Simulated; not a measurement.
# Simulated STM of 1T-PbO2, 2 layers, AB, part 3 of 3

What would an STM show on 1T-PbO2, 2 layers, AB at several biases?

Plane-wave DFT, r2SCAN-D4, built-in PAW (the session's first sound run).

So far. Step 2 (Relaxing the slab): The lattice constant a goes from 2.874 to 3.393 Å. Step 3 (Band densities for the images): Over the biases and setpoints the corrugation runs from 0.030 to 0.59 Å.

**4. Varying the input**

Level of this step: plane-wave DFT, r2SCAN-D4, built-in PAW; Tersoff-Hamann images.

A run with a changed input: it repeats the earlier run that gave the images with kpoints.mp_grid.grid from [24, 24, 1] to [6, 6, 1]; its output block differs too.

input.yaml reads:

```yaml
crystal:
  lattice:
    - [3.3929622657, 0.0, 0.0]
    - [-1.6964811329, 2.9383915162, 0.0]
    - [0.0, 0.0, 23.1279677535]
  atoms:
    - { symbol: O, position: [0.6666666667, 0.3333333333, 0.3675204017] }
    - { symbol: Pb, position: [0.0, 0.0, 0.4119847352] }
    - { symbol: O, position: [0.3333333333, 0.6666666667, 0.4554148733] }
    - { symbol: O, position: [0.0, 0.0, 0.5445851267] }
    - { symbol: Pb, position: [0.3333333333, 0.6666666667, 0.5880152648] }
    - { symbol: O, position: [0.6666666667, 0.3333333333, 0.6324795983] }
kpoints:
  mp_grid: { grid: [6, 6, 1] }
hamiltonian:
  xc: r2scan
  dispersion: d4
scf:
  occupations: { method: fermi_dirac, width: 0.05 }
  convergence: { dr2_threshold: 1.0e-09 }
  n_extra_bands: 13
efield:
  axis: 3
  dipole_correction: true
  ramp_position: 0.97
  ramp_width: 0.06
output:
  band_densities: [{ e_range: [-1.5, 0] }, { e_range: [0, 1.5] }]
  write_potential: true
  write_density: true
  volumetric_format: npy
```

Command:

```sh
$ dft run input.yaml --threads 2 --pin off --max-ram 3072MiB --backend cpu --events-out ev --progress --plain --runs-dir out
```

Numbers of over 12 decimals in the logs are rounded to 6 here.

Output:

```text
[...]
Crystal: 6 atoms, lattice volume = 230.582 Å³
Basis set: ecut = 500 eV, 5881 PW (Γ), exchange–correlation on 100×100×720 points (64 copies of the dense FFT grid, shifted against one another)
Bands: 39, of which v1, the nominal top of the filled ones, is band 26 counted from 1 (25 counted from 0)
Symmetry: 6 space group operations
k-points: 7 of 36 (time reversal used)
[...]
SCF iter   1: F=—  HF=-26110.916706 eV  |F-HF|=—  |Δ(HF+E_count)|=         —  Δρ=6.22e-3  dr2=5.35e-2  dr2_τ=1.70e-1  ethr=1.77e-3  p=0.000 e·Å  D=3.30e-14 V/Å  ΔV_dip=-0.00 eV  dr2_dipole=2.35e-10  V_vac-E_F(+/−)=7.91/7.91 eV  ⟨swp⟩=8.1  Hψ=1545  notcnv=0  defer=18
[...]
SCF iter  13: F=-26110.991911 eV  HF=-26110.991911 eV  |F-HF|=3.13e-10  |Δ(HF+E_count)|=  2.69e-10  Δρ=2.61e-7  dr2=3.04e-10  dr2_τ=1.22e-11  ethr=1.00e-12  p=0.000 e·Å  D=1.34e-6 V/Å  ΔV_dip=-0.00 eV  dr2_dipole=3.61e-11  V_vac-E_F(+/−)=7.65/7.65 eV  ⟨swp⟩=4.0  Hψ=844  notcnv=0
SCF 1 converged in 13 iterations: F = -26110.991911 eV  dr2 = 3.04e-10
[...]
SCF converged after 13 iterations
[...]
Free energy (F): -26110.991911 eV
[...]
Internal energy: -26110.991906 eV  (E = F + TS)
E sigma→0 (E₀):  -26110.991908 eV
Entropy (-TS):   -0.000005 eV (-0.001 meV/atom)
Fermi energy:    -1.873758 eV
Dipole field:    D = -0.000006 V/Å  (p = -0.000008 e·Å, saw-weighted, corrected)
Work function:   Φ+ = 7.6506 eV   Φ− = 7.6504 eV
[...]
--- Band table (eV; the first three rows and the last of 7) ---
  k-point 0: bands = [... 22 lower, -3.0660, -2.9529, -2.9529, -2.9108, -1.4029, -0.1893, 3.4299, 3.5369, ... 9 higher]
  k-point 1: bands = [... 22 lower, -3.0609, -3.0251, -2.8534, -2.6915, -0.2944, 0.2971, 4.1709, 4.3397, ... 9 higher]
  k-point 2: bands = [... 22 lower, -3.0494, -2.9499, -2.6900, -2.5763, 0.9447, 1.1184, 4.5914, 5.3865, ... 9 higher]
  k-point 6: bands = [... 22 lower, -2.8639, -2.7682, -2.7682, -2.5589, 1.8589, 1.8589, 7.1236, 7.1236, ... 9 higher]
--- Band densities, each state counted as filled ---
  window                                       electrons  max residual (eV)  cut levels
  e_range: [-1.5, 0]                            8.055556             2.5e-6           0
  e_range: [0, 1.5]                             0.055556             4.1e-6           0
```

The job ended after 26 s (2 threads of Arm Neoverse N1, shared host; peak memory 0.74 GiB; 50 s of CPU time).

```tsv
quantity	this run	earlier run	difference
decay constant at -1.5 V (Å⁻¹)	1.655	1.653	0.0020
corrugation at -1.5 V, setpoint from 2.5 Å (Å)	0.5306	0.5284	0.0022
decay constant at +1.5 V (Å⁻¹)	1.362	1.330	0.032
corrugation at +1.5 V, setpoint from 2.5 Å (Å)	0.1400	0.1672	-0.027
```

What moves beyond 0.01 in its unit (for the dipole 0.5 % and 5e-5 e·Å, for corrugations under 0.1 Å a tenth of their size): decay constant at +1.5 V (+0.0321 Å⁻¹) and corrugation at +1.5 V, setpoint from 2.5 Å (-0.0272 Å).

The change shows in the results, which are not taken further.

**5. The same run with other settings**

Another changed input: it repeats the earlier run that gave the images with efield.dipole_correction from true to false and efield.amplitude to 0.05; its output block differs too.

Changes to input.yaml since step 4:

```diff
@@ -13,3 +13,3 @@
 kpoints:
-  mp_grid: { grid: [6, 6, 1] }
+  mp_grid: { grid: [24, 24, 1] }
 hamiltonian:
@@ -23,5 +23,6 @@
   axis: 3
-  dipole_correction: true
+  dipole_correction: false
   ramp_position: 0.97
   ramp_width: 0.06
+  amplitude: 0.05
 output:
```

Output:

```text
[...]
Crystal: 6 atoms, lattice volume = 230.582 Å³
Basis set: ecut = 500 eV, 5881 PW (Γ), exchange–correlation on 100×100×720 points (64 copies of the dense FFT grid, shifted against one another)
Bands: 39, of which v1, the nominal top of the filled ones, is band 26 counted from 1 (25 counted from 0)
Symmetry: 6 space group operations
k-points: 61 of 576 (time reversal used)
[...]
SCF iter   1: F=—  HF=-26110.919937 eV  |F-HF|=—  |Δ(HF+E_count)|=         —  Δρ=6.31e-3  dr2=6.37e-2  dr2_τ=1.70e-1  ethr=1.77e-3  p=0.000 e·Å  V_vac-E_F(+/−)=8.36/7.31 eV  ⟨swp⟩=8.2  Hψ=13554  notcnv=0  defer=203
[...]
SCF iter  13: F=-26110.993379 eV  HF=-26110.993379 eV  |F-HF|=5.38e-10  |Δ(HF+E_count)|=  4.40e-10  Δρ=4.15e-7  dr2=5.72e-10  dr2_τ=3.12e-11  ethr=1.00e-12  p=0.024 e·Å  V_vac-E_F(+/−)=8.09/7.08 eV  ⟨swp⟩=4.7  Hψ=8240  notcnv=0
SCF 1 converged in 13 iterations: F = -26110.993379 eV  dr2 = 5.72e-10
[...]
SCF converged after 13 iterations
[...]
Free energy (F): -26110.993379 eV
[...]
Internal energy: -26110.993377 eV  (E = F + TS)
E sigma→0 (E₀):  -26110.993378 eV
Entropy (-TS):   -0.000002 eV (-0.000 meV/atom)
Fermi energy:    -1.822708 eV
Dipole field:    D = 0.018754 V/Å  (p = 0.023898 e·Å, saw-weighted)
Work function:   not extracted (applied field tilts the vacuum); planar V_es + V_field profile in the machine report
[...]
--- Band table (eV; the first three rows and the last of 61) ---
  k-point 0: bands = [... 22 lower, -3.0749, -2.9468, -2.9468, -2.9116, -1.4044, -0.1902, 3.4188, 3.5451, ... 9 higher]
  k-point 1: bands = [... 22 lower, -3.0717, -2.9673, -2.9395, -2.8737, -1.3099, -0.1558, 3.4799, 3.6033, ... 9 higher]
  k-point 2: bands = [... 22 lower, -3.0624, -3.0097, -2.9188, -2.8087, -1.0541, -0.0559, 3.6521, 3.7692, ... 9 higher]
  k-point 60: bands = [... 22 lower, -2.8689, -2.7939, -2.7458, -2.5563, 1.8276, 1.8871, 7.0984, 7.1442, ... 9 higher]
--- Band densities, each state counted as filled ---
  window                                       electrons  max residual (eV)  cut levels
  e_range: [-1.5, 0]                            8.045139             3.5e-6           0
  e_range: [0, 1.5]                             0.190972             4.6e-5           0
```

Wall time 3 min (2 threads); peak memory 1.3 GiB; 5.9 min of CPU time.

```tsv
quantity	this run	earlier run	difference
dipole along the normal (e·Å)	0.02390	1.70e-5	0.024
decay constant at -1.5 V (Å⁻¹)	1.674	1.653	0.021
corrugation at -1.5 V, setpoint from 2.5 Å (Å)	0.5255	0.5284	-0.0029
decay constant at +1.5 V (Å⁻¹)	1.360	1.330	0.030
corrugation at +1.5 V, setpoint from 2.5 Å (Å)	0.1698	0.1672	0.0026
```

The applied field differs between the two, so the dipoles differ in any case.

With the dipole correction off, the periodic images add a field of their own to the typed one.

Besides the dipole, what moves beyond 0.01 in its unit (for the dipole 0.5 % and 5e-5 e·Å, for corrugations under 0.1 Å a tenth of their size): decay constant at +1.5 V (+0.0296 Å⁻¹) and decay constant at -1.5 V (+0.0214 Å⁻¹).

These numbers are not those of the isolated slab.

**6. Summary of results**

```
filled states, sample bias -1 V, setpoint the mean density at 2.5 Å   : corrugation 0.59 Å, highest over O
filled states, sample bias -1 V, setpoint the mean density at 4 Å     : corrugation 0.26 Å, highest over O
filled states, sample bias -1.5 V, setpoint the mean density at 2.5 Å : corrugation 0.53 Å, highest over O
filled states, sample bias -1.5 V, setpoint the mean density at 4 Å   : corrugation 0.21 Å, highest over O
filled states, sample bias -2.5 V, setpoint the mean density at 2.5 Å : corrugation 0.44 Å, highest over O
filled states, sample bias -2.5 V, setpoint the mean density at 4 Å   : corrugation 0.18 Å, highest over O
empty states, sample bias +1 V, setpoint the mean density at 2.5 Å    : corrugation 0.15 Å, highest over O
empty states, sample bias +1 V, setpoint the mean density at 4 Å      : corrugation 0.030 Å, highest over O
empty states, sample bias +1.5 V, setpoint the mean density at 2.5 Å  : corrugation 0.17 Å, highest over O
empty states, sample bias +1.5 V, setpoint the mean density at 4 Å    : corrugation 0.035 Å, highest over O
empty states, sample bias +2.5 V, setpoint the mean density at 2.5 Å  : corrugation 0.20 Å, highest over O
empty states, sample bias +2.5 V, setpoint the mean density at 4 Å    : corrugation 0.050 Å, highest over O
```

**Reading.** The bright spots lie over O in the filled states and over O in the empty states, with corrugations from 0.030 to 0.59 Å. Between 3 and 5 Å the density falls as exp(−2κz) with κ from 1.28 to 1.67 Å⁻¹, so the current drops by a factor of 13 to 28 per ångström. Biases count from the Fermi level of the run, which lies in the gap, so windows that don't reach a band edge give no image. The Tersoff-Hamann model takes an s-wave tip and leaves out forces between tip and sample. Images nearer than 3 Å are at the edge of what it can describe. Spin-orbit coupling is left out, which matters for the bands of elements this heavy.

[Logs are printed without paths, hosts, clocks, repeated set-up lines and the standing remarks that a program may print on its own settings, such as how far it seeks lower states.]

[Hosts, paths, dates, database ids (printed as entryN), source tags and the programs' standing remarks are cut or masked in the printed files.]
